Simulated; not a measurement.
# Sensitivity of the G0W0 gap of NiS2 (pentagonal sheet)

A base run on NiS2 (pentagonal sheet), then changed inputs.

Calculated with an electronic-structure code; G0W0 on PBE, plane waves, PAW.

In doubt: one-shot GW on d or f shells is unsure, so the values of those runs are not to be relied on; GW ran without a cut-off Coulomb interaction for the vacuum (step 4), so the values of those runs are not to be relied on.

**1. Starting point**

The cell holds 6 atoms: 2 Ni and 4 S. Cell: a = 5.219 Å, b = 5.330 Å, c = 25.500 Å, α = 90.0°, β = 90.0°, γ = 90.0°. Vacuum lies along c.

The structure was relaxed with PBE. The runs that relaxed it are not among those shown. The default PAW set here is soft_2. Its files were made with PBE. The Coulomb interaction is cut off across the vacuum.

**2. The base run: 2×2×1 mesh, 392 empty bands, screening to 39 eV**

Now the one-shot GW correction: screening in the RPA, then the self-energy of the levels asked for.

The input, input.yaml:

```yaml
crystal:
  lattice:
    - [5.2194619928, 0.0, 0.0]
    - [0.0, 5.3295523512, 0.0]
    - [0.0, 0.0, 25.5]
  atoms:
    - { symbol: Ni, position: [0.0, 0.0, 0.5] }
    - { symbol: Ni, position: [0.5, 0.5, 0.5] }
    - { symbol: S, position: [0.1173714194, 0.3756028485, 0.4774467022] }
    - { symbol: S, position: [0.8826285806, 0.6243971515, 0.5225532978] }
    - { symbol: S, position: [0.3826285806, 0.8756028485, 0.4774467022] }
    - { symbol: S, position: [0.6173714194, 0.1243971515, 0.5225532978] }
  periodic: [true, true, false]
kpoints:
  mp_grid: { grid: [2, 2, 1] }
hamiltonian:
  xc: pbe
scf:
  occupations: { method: fixed }
gw:
  n_empty_bands: 392
  ecut_chi: 39.0
  qp_bands: [v2, c2]
  qp_kpoints: band_edges
  screening: { model: contour_deformation }
```

Launch:

```sh
> dft run input.yaml --threads 8 --pin off --max-ram 17510MiB --backend cpu --events-out ev --progress --plain --runs-dir out
```

Numbers of over 12 decimals in the logs are rounded to 6 here.

What it wrote:

```text
Engine: dft, x86_64-unknown-linux-gnu
Pseudopotentials: kind: paw
Pseudopotential: Ni, paw, valence charge 18, recommended cutoff 420 eV (normal), Ni.paw
Pseudopotential: S, paw, valence charge 6, recommended cutoff 420 eV (normal), S.paw
Functional definition: PBE
  parameter kappa = 0.804
  parameter beta = 0.066725
  exchange = pbe_x(kappa = kappa, mu = beta*pi^2/3)
  correlation = pbe_c(beta = beta)
Crystal: 6 atoms, lattice volume = 709.344 Å³
Basis set: ecut = 420 eV, 13853 PW (Γ)
Bands: 36, of which v1, the nominal top of the filled ones, is band 30 counted from 1 (29 counted from 0)
Symmetry: 4 space group operations
Space group: P21/c (ITA 14), of the structure as read, at distance tolerance 8.9e-5 Å
k-points: 4
Non-local potential: Ni, projectors of the file, l = 0: 3, l = 1: 2, l = 2: 3, l = 3: 1
Non-local potential: S, projectors of the file, l = 0: 2, l = 1: 2, l = 2: 2
PAW form: soft (Blöchl's): semilocal exchange-correlation on the pseudo side does not see the compensation charge
PAW one-centre angular grid: Ni, 590 points (default); XC on 64 Gauss nodes
PAW one-centre angular grid: S, 110 points (default); XC on 64 Gauss nodes
Initial density: superposition of atomic densities (neutral atoms: chi_scale 0, normalization atom), corrected by the library's trained network
Initial wavefunctions: pseudopotential atomic-orbital guess
Functional: x = pbe(κ = 0.804, μ = 0.219515), c = pbe(β = 0.066725)
SCF iter   1: F=—  HF=-15289.148519 eV  |F-HF|=—  |Δ(HF+E_count)|=         —  Δρ=3.46e-3  dr2=3.15e-2  ethr=1.77e-3  ⟨swp⟩=7.2  Hψ=731  notcnv=0  defer=16
preconditioner: auto → Resta (q_TF=auto, 1.808 Å⁻¹)  ε∞=2.4  [insulator: Δε(μ)=0.886 eV  Ē_g=7.700 eV  n_scr=78 (ndim 8)  ℏωp=9.2 eV  f_vac=0.809  ε∞_Penn≈2.4  vacuum switching on, ρ_ref=4.3e-3 e/Å³]
SCF iter   2: F=—  HF=-15289.142174 eV  |F-HF|=—  |Δ(HF+E_count)|=   6.35e-3  Δρ=1.96e-3  dr2=1.72e-2  ethr=5.25e-5  ⟨swp⟩=3.8  Hψ=363  notcnv=0  defer=16
SCF iter   3: F=—  HF=-15289.151822 eV  |F-HF|=—  |Δ(HF+E_count)|=   9.65e-3  Δρ=4.50e-3  dr2=1.02e-1  ethr=2.86e-5  ⟨swp⟩=3.8  Hψ=298  notcnv=0  defer=16  recentre
SCF iter   4: F=—  HF=-15289.140321 eV  |F-HF|=—  |Δ(HF+E_count)|=   1.15e-2  Δρ=2.64e-4  dr2=3.23e-4  ethr=2.86e-5  ⟨swp⟩=3.5  Hψ=298  notcnv=0  defer=16
SCF iter   5: F=—  HF=-15289.140526 eV  |F-HF|=—  |Δ(HF+E_count)|=   2.04e-4  Δρ=7.12e-5  dr2=2.35e-5  ethr=5.38e-7  ⟨swp⟩=2.5  Hψ=301  notcnv=0  defer=16
SCF iter   6: F=—  HF=-15289.140543 eV  |F-HF|=—  |Δ(HF+E_count)|=   1.79e-5  Δρ=2.05e-5  dr2=2.45e-6  ethr=3.91e-8  ⟨swp⟩=3.8  Hψ=323  notcnv=0  defer=16
SCF iter   7: F=-15289.140545 eV  HF=-15289.140545 eV  |F-HF|=4.41e-8  |Δ(HF+E_count)|=   1.18e-6  Δρ=4.54e-6  dr2=7.64e-8  ethr=1.67e-10  ⟨swp⟩=19.0  Hψ=920  notcnv=0
SCF 1 converged in 7 iterations: F = -15289.140545 eV  dr2 = 7.64e-8
[...]
NSCF: frozen V_eff on 4 k-points
G₀W₀ screening: q 1/4
[... further progress lines ...]
SCF converged after 7 iterations
Free energy (F): -15289.140545 eV
Harris-Foulkes:  -15289.140545 eV  (|F-HF|=4.41e-8)
Internal energy: -15289.140545 eV  (E = F + TS)
E sigma→0 (E₀):  -15289.140545 eV
Fermi energy:    -5.328966 eV
--- Per-component energies (eV) ---
  E_band       = -1700.479690
  E_kinetic    = 994.355704
  E_local      = -76547.416208  (includes V_loc(G=0)·N_el)
  E_nonlocal   = 1388.483567
  E_hartree    = 37053.560160
  E_xc         = -556.514825
  E_vxc        = -566.344629  (∫ρ·V_xc dr)
  E_paw        = -5663.978592  (= ΣΔE_a)
  E_vpaw       = -1076.663118  (= ΣTr[D̂ρ^β])
  E_aug_tail   = 0.001023  (compensation charges beyond the density's cutoff)
  E_ewald      = 28042.368627
  E_smearing   = -0.000000  (= −TS)
  E_closure    = 0.000000  (closes the sum)
  Σ components = -15289.140545   (vs F -15289.140545, Δ=0.00e0)
--- Band table (eV) ---
  k-point 0: bands = [... 26 lower, -6.2381, -5.9407, -5.8169, -5.3290, -4.0526, -3.1530, -2.7451, -2.5838, ... 2 higher]
  k-point 1: bands = [... 26 lower, -6.0920, -6.0920, -5.7351, -5.7351, -4.0648, -4.0648, -3.1885, -3.1885, ... 2 higher]
  k-point 2: bands = [... 26 lower, -6.1571, -6.1571, -5.5837, -5.5837, -4.0150, -4.0150, -2.8072, -2.8072, ... 2 higher]
  k-point 3: bands = [... 26 lower, -6.3885, -6.3885, -6.1113, -6.1113, -4.5301, -4.5301, -2.2217, -2.2217, ... 2 higher]
--- G₀W₀: contour deformation, 7 samples at zero and on the imaginary axis and 1 off it, 4 q-points, 392 empty bands' worth ---
  eigenvalues of the whole cell's RPA ε∞ on this k-mesh (on a slab, of 1 + 4πα/V) = 1.1137, 3.5857, 3.9317; static W/v taken at q = 0 is 0.504994
  gw.qp_kpoints: band_edges: 4 of 4 stored k-points solved, in 1 pass; an edge of the gap read off the rows below is read off those points alone
  `?` marks the rows in doubt; gw_qp.tsv's column doubts and the gw_qp event give each row's grounds
    ik  band        ε_KS         Σx   Σc(E_QP)       V_xc       Z   E_QP_lin       E_QP  E_QP is
     0    29     -5.8169   -38.1249     6.0641   -31.8426  0.6022    -6.0384    -6.0350  root
     0    30     -5.3290   -33.8401     5.5457   -28.0058  0.6191    -5.6232    -5.6176  root
     0    31     -4.0526   -24.4144    -1.9102   -27.1065  0.6377    -3.2310    -3.2708  root
     0    32     -3.1530    -9.9932    -4.0816   -14.9311  0.6683    -2.2379    -2.2966  root
     1    29     -5.7351   -31.3456     5.0935   -26.0214  0.6215    -5.9697    -5.9658  root
     1    30     -5.7351   -31.3456     5.0935   -26.0214  0.6215    -5.9697    -5.9658  root
     1    31     -4.0648   -20.0437    -3.1636   -24.1622  0.6489    -3.0354    -3.1099  root
     1    32     -4.0648   -20.0437    -3.1636   -24.1622  0.6489    -3.0354    -3.1099  root
     2    29     -5.5837   -32.6259     5.2585   -27.1195  0.6219    -5.8358    -5.8316  root
     2    30     -5.5837   -32.6259     5.2585   -27.1195  0.6219    -5.8358    -5.8316  root
     2    31     -4.0150   -18.9944    -3.0694   -22.9923  0.6505    -3.0295    -3.0865  root
     2    32     -4.0150   -18.9944    -3.0694   -22.9923  0.6505    -3.0295    -3.0865  root
     3    29     -6.1113   -39.2549     7.4738   -31.4605  0.5746    -6.4429    -6.4318  root ?
     3    30     -6.1113   -39.2549     7.4738   -31.4605  0.5746    -6.4429    -6.4318  root ?
     3    31     -4.5301   -25.5126    -2.4655   -28.9853  0.6407    -3.4504    -3.5229  root
     3    32     -4.5301   -25.5126    -2.4655   -28.9853  0.6407    -3.4504    -3.5229  root
```

Elapsed: 17 s, on 8 threads of Intel Xeon 6975P-C (Granite Rapids), shared host; peak memory 4.1 GiB; 2 min of CPU time.

Reading the cycles: dr2 is the Hartree energy of the density residual (eV), the measure of convergence; HF is the Harris–Foulkes estimate of the energy, which meets the free energy F at convergence.

This step gave:

| Property | Result |
| --- | --- |
| bands summed | 422 |
| plane waves in the screening matrix | 405 |
| q-points in the mesh | 4 |
| G0W0 gap on the mesh | 2.095 eV |
| k of the valence top | 0, 0, 0 |
| k of the conduction bottom | -0.5, -0.5, 0 |
| starting gap on the mesh | 0.7989 eV |
| Z at the valence top | 0.6191 |
| Z at the conduction bottom | 0.6407 |
| least direct G0W0 gap on the computed points | 2.347 eV |

The gap on the mesh goes from 0.80 eV to 2.09 eV, a correction of +1.30 eV. Between the two edge states, bare exchange in place of the xc potential would open the gap by 9.31 eV, and correlation takes back 8.01 eV.

**3. Variant: taller cell**

The cell differs from the one that the last finished run ended in (c 25.500 → 37.500 Å).

The input, input.yaml:

```yaml
crystal:
  lattice:
    - [5.2194619928, 0.0, 0.0]
    - [0.0, 5.3295523512, 0.0]
    - [0.0, 0.0, 37.5]
  atoms:
    - { symbol: Ni, position: [0.0, 0.0, 0.5] }
    - { symbol: Ni, position: [0.5, 0.5, 0.5] }
    - { symbol: S, position: [0.1173714194, 0.3756028485, 0.4846637575] }
    - { symbol: S, position: [0.8826285806, 0.6243971515, 0.5153362425] }
    - { symbol: S, position: [0.3826285806, 0.8756028485, 0.4846637575] }
    - { symbol: S, position: [0.6173714194, 0.1243971515, 0.5153362425] }
  periodic: [true, true, false]
kpoints:
  mp_grid: { grid: [2, 2, 1] }
hamiltonian:
  xc: pbe
scf:
  occupations: { method: fixed }
gw:
  n_empty_bands: 576
  ecut_chi: 39.0
  qp_bands: [v2, c2]
  qp_kpoints: band_edges
  screening: { model: contour_deformation }
```

What it wrote:

```text
[...]
Crystal: 6 atoms, lattice volume = 1043.152 Å³
Basis set: ecut = 420 eV, 20385 PW (Γ)
Bands: 36, of which v1, the nominal top of the filled ones, is band 30 counted from 1 (29 counted from 0)
Symmetry: 4 space group operations
[...]
k-points: 4
[...]
SCF iter   1: F=—  HF=-15289.149430 eV  |F-HF|=—  |Δ(HF+E_count)|=         —  Δρ=2.85e-3  dr2=3.12e-2  ethr=1.77e-3  ⟨swp⟩=7.2  Hψ=699  notcnv=0  defer=16
[...]
SCF iter   7: F=-15289.140528 eV  HF=-15289.140528 eV  |F-HF|=7.89e-8  |Δ(HF+E_count)|=   6.50e-7  Δρ=2.76e-6  dr2=5.42e-8  ethr=1.67e-10  ⟨swp⟩=32.5  Hψ=941  notcnv=0
SCF 1 converged in 7 iterations: F = -15289.140528 eV  dr2 = 5.42e-8
[...]
NSCF: frozen V_eff on 4 k-points
G₀W₀ screening: q 1/4
[... further progress lines ...]
SCF converged after 7 iterations
Free energy (F): -15289.140528 eV
[...]
Internal energy: -15289.140528 eV  (E = F + TS)
E sigma→0 (E₀):  -15289.140528 eV
Fermi energy:    -5.328880 eV
[...]
--- Band table (eV) ---
  k-point 0: bands = [... 26 lower, -6.2380, -5.9406, -5.8168, -5.3289, -4.0526, -3.1530, -2.7450, -2.5837, ... 2 higher]
  k-point 1: bands = [... 26 lower, -6.0920, -6.0920, -5.7350, -5.7350, -4.0647, -4.0647, -3.1884, -3.1884, ... 2 higher]
  k-point 2: bands = [... 26 lower, -6.1570, -6.1570, -5.5837, -5.5837, -4.0150, -4.0150, -2.8071, -2.8071, ... 2 higher]
  k-point 3: bands = [... 26 lower, -6.3884, -6.3884, -6.1112, -6.1112, -4.5300, -4.5300, -2.2216, -2.2216, ... 2 higher]
[...]
0    29     -5.8168   -38.1248     6.0648   -31.8426  0.6022    -6.0375    -6.0341  root
     0    30     -5.3289   -33.8401     5.5441   -28.0059  0.6192    -5.6247    -5.6191  root
     0    31     -4.0526   -24.4145    -1.9131   -27.1066  0.6376    -3.2345    -3.2736  root
     0    32     -3.1530    -9.9932    -4.0836   -14.9311  0.6683    -2.2401    -2.2986  root
     1    29     -5.7350   -31.3457     5.0921   -26.0215  0.6216    -5.9711    -5.9671  root
     1    30     -5.7350   -31.3457     5.0921   -26.0215  0.6216    -5.9711    -5.9671  root
     1    31     -4.0647   -20.0436    -3.1649   -24.1622  0.6488    -3.0367    -3.1110  root
     1    32     -4.0647   -20.0436    -3.1649   -24.1622  0.6488    -3.0367    -3.1110  root
     2    29     -5.5837   -32.6261     5.2584   -27.1196  0.6219    -5.8357    -5.8316  root
     2    30     -5.5837   -32.6261     5.2584   -27.1196  0.6219    -5.8357    -5.8316  root
     2    31     -4.0150   -18.9944    -3.0711   -22.9924  0.6504    -3.0312    -3.0880  root
     2    32     -4.0150   -18.9944    -3.0711   -22.9924  0.6504    -3.0312    -3.0880  root
     3    29     -6.1112   -39.2547     7.4722   -31.4604  0.5746    -6.4444    -6.4332  root ?
     3    30     -6.1112   -39.2547     7.4722   -31.4604  0.5746    -6.4444    -6.4332  root ?
     3    31     -4.5300   -25.5126    -2.4661   -28.9853  0.6406    -3.4509    -3.5233  root
     3    32     -4.5300   -25.5126    -2.4661   -28.9853  0.6406    -3.4509    -3.5233  root
```

It took 86 s on 8 threads; peak memory 8.1 GiB; 7.6 min of CPU time.

The G0W0 gap on the mesh is 2.096 eV.

Against the base:

```
        setting  base  variant
    empty bands   392      576
cell height (Å)  25.5     37.5
```

```
                                    quantity  variant   base
                    starting gap on the mesh    0.799  0.799
                        G0W0 gap on the mesh    2.096  2.095
least direct G0W0 gap on the computed points    2.345  2.347
                        Z at the valence top    0.619  0.619
                  Z at the conduction bottom    0.641  0.641
```

**4. Variant: repeated sheets, Coulomb interaction not cut**

The cell differs from the one that the last finished run ended in (c 37.500 → 9.200 Å).

The input, input.yaml:

```yaml
crystal:
  lattice:
    - [5.2194619928, 0.0, 0.0]
    - [0.0, 5.3295523512, 0.0]
    - [0.0, 0.0, 9.2]
  atoms:
    - { symbol: Ni, position: [0.0, 0.0, 0.5] }
    - { symbol: Ni, position: [0.5, 0.5, 0.5] }
    - { symbol: S, position: [0.1173714194, 0.3756028485, 0.4374881419] }
    - { symbol: S, position: [0.8826285806, 0.6243971515, 0.5625118581] }
    - { symbol: S, position: [0.3826285806, 0.8756028485, 0.4374881419] }
    - { symbol: S, position: [0.6173714194, 0.1243971515, 0.5625118581] }
  periodic: [true, true, true]
kpoints:
  mp_grid: { grid: [2, 2, 1] }
hamiltonian:
  xc: pbe
scf:
  occupations: { method: fixed }
gw:
  n_empty_bands: 141
  ecut_chi: 39.0
  qp_bands: [v2, c2]
  qp_kpoints: band_edges
  screening: { model: contour_deformation }
```

What it wrote:

```text
[...]
Crystal: 6 atoms, lattice volume = 255.920 Å³
Basis set: ecut = 420 eV, 5031 PW (Γ)
Bands: 36, of which v1, the nominal top of the filled ones, is band 30 counted from 1 (29 counted from 0)
Symmetry: 4 space group operations
[...]
k-points: 4
[...]
SCF iter   1: F=—  HF=-15289.152189 eV  |F-HF|=—  |Δ(HF+E_count)|=         —  Δρ=5.74e-3  dr2=3.08e-2  ethr=1.77e-3  ⟨swp⟩=5.2  Hψ=580  notcnv=0  defer=16
[...]
SCF iter   8: F=-15289.143160 eV  HF=-15289.143160 eV  |F-HF|=4.13e-8  |Δ(HF+E_count)|=   5.74e-8  Δρ=6.16e-6  dr2=5.91e-8  ethr=1.67e-10  ⟨swp⟩=11.2  Hψ=542  notcnv=0
SCF 1 converged in 8 iterations: F = -15289.143160 eV  dr2 = 5.91e-8
[...]
G₀W₀ screening: q 1/4
[... further progress lines ...]
[...]
SCF converged after 8 iterations
Free energy (F): -15289.143160 eV
[...]
Internal energy: -15289.143160 eV  (E = F + TS)
E sigma→0 (E₀):  -15289.143160 eV
Fermi energy:    0.225430 eV
[...]
--- Band table (eV) ---
  k-point 0: bands = [... 26 lower, -0.6840, -0.3859, -0.2619, 0.2254, 1.5024, 2.4025, 2.8202, 2.9680, ... 2 higher]
  k-point 1: bands = [... 26 lower, -0.5374, -0.5374, -0.1801, -0.1801, 1.4914, 1.4914, 2.3661, 2.3661, ... 2 higher]
  k-point 2: bands = [... 26 lower, -0.6025, -0.6025, -0.0290, -0.0290, 1.5395, 1.5395, 2.7495, 2.7495, ... 2 higher]
  k-point 3: bands = [... 26 lower, -0.8336, -0.8336, -0.5565, -0.5565, 1.0252, 1.0252, 3.3329, 3.3329, ... 2 higher]
[...]
bands read: the sum over 171 bands ends inside a degenerate multiplet in 3 slots, whose members it reads at an even weight; the widest, k=1: bands 171 to 172 (counted from 1) at 1/2 each
[...]
0    29     -0.2619   -38.1603     6.1655   -31.8412  0.6082    -0.4170    -0.4156  root
     0    30      0.2254   -33.9191     5.6843   -27.9995  0.6253    -0.0132    -0.0099  root
     0    31      1.5024   -24.3952    -1.9576   -27.1023  0.6448     2.2790     2.2521  root
     0    32      2.4025    -9.9273    -4.1482   -14.9295  0.6762     3.3072     3.2565  root
     1    29     -0.1801   -31.4047     5.2174   -26.0216  0.6279    -0.3476    -0.3458  root
     1    30     -0.1801   -31.4047     5.2174   -26.0216  0.6279    -0.3476    -0.3458  root
     1    31      1.4914   -20.0449    -3.2044   -24.1810  0.6562     2.4833     2.4232  root
     1    32      1.4914   -20.0449    -3.2044   -24.1810  0.6562     2.4833     2.4232  root
     2    29     -0.0290   -32.6705     5.3751   -27.1143  0.6284    -0.2119    -0.2100  root
     2    30     -0.0290   -32.6705     5.3751   -27.1143  0.6284    -0.2119    -0.2100  root
     2    31      1.5395   -18.9722    -3.1071   -22.9864  0.6579     2.4918     2.4466  root
     2    32      1.5395   -18.9722    -3.1071   -22.9864  0.6579     2.4918     2.4466  root
     3    29     -0.5565   -39.3086     7.5839   -31.4576  0.5809    -0.8312    -0.8236  root ?
     3    30     -0.5565   -39.3086     7.5839   -31.4576  0.5809    -0.8312    -0.8236  root ?
     3    31      1.0252   -25.5186    -2.4933   -28.9848  0.6479     2.0554     1.9981  root
     3    32      1.0252   -25.5186    -2.4933   -28.9848  0.6479     2.0554     1.9981  root
```

Wall time 4.9 s (8 threads); peak memory 0.87 GiB.

Against the base:

```
        setting               base  variant
    empty bands                392      141
cell height (Å)               25.5      9.2
Coulomb cut-off  across the vacuum     none
```

```
                                    quantity  variant   base
                    starting gap on the mesh    0.800  0.799
                        G0W0 gap on the mesh    2.008  2.095
least direct G0W0 gap on the computed points    2.262  2.347
                        Z at the valence top    0.625  0.619
                  Z at the conduction bottom    0.648  0.641
```

**5. Summary of results**

- base: 2.09 eV, 17 s
- taller cell: 2.10 eV, 86 s
- repeated sheets, Coulomb interaction not cut: 2.01 eV, 4.9 s

Taller cell: the gap moves by +0.001 eV and the time by a factor of 5.0. The variant differs from the base in empty bands and cell height together, so the change can't be laid to one of them. Repeated sheets, Coulomb interaction not cut: the gap moves by −0.09 eV and the time by a factor of 0.28; such settings are too crude to quote. The variant differs from the base in empty bands, cell height and Coulomb cut-off together, so the change can't be laid to one of them. All runs here use a coarse mesh and modest cutoffs; they test settings and are not final values. Mesh or cutoff lie under what a gap needs, so these runs test behaviour and cost; their gaps are not to be quoted. The mesh in the plane is coarse for a sheet; gap and any exciton binding can still move on denser ones. The runs have no spin polarisation. For a closed low-spin shell that is the natural state; where a d or f shell is open it is a constraint, and the gap is then not the crystal's own. With d states at the gap, one-shot GW leans hard on its start.

[Paths, hosts, dates, memory and timing lines, banners, echoed tables and standing remarks are left out of the program output.]

[Logs are printed without paths, hosts, clocks, repeated set-up lines and the standing remarks that a program may print on its own settings, such as how far it seeks lower states.]

[Runs of the session that timed out or met a known fault of the program may be left out.]

[Cells called generated may have been cut or substituted from an entry of the Crystallography Open Database or the Materials Project.]

[Hosts, paths, dates, database ids (printed as entryN), source tags and the programs' standing remarks are cut or masked in the printed files.]
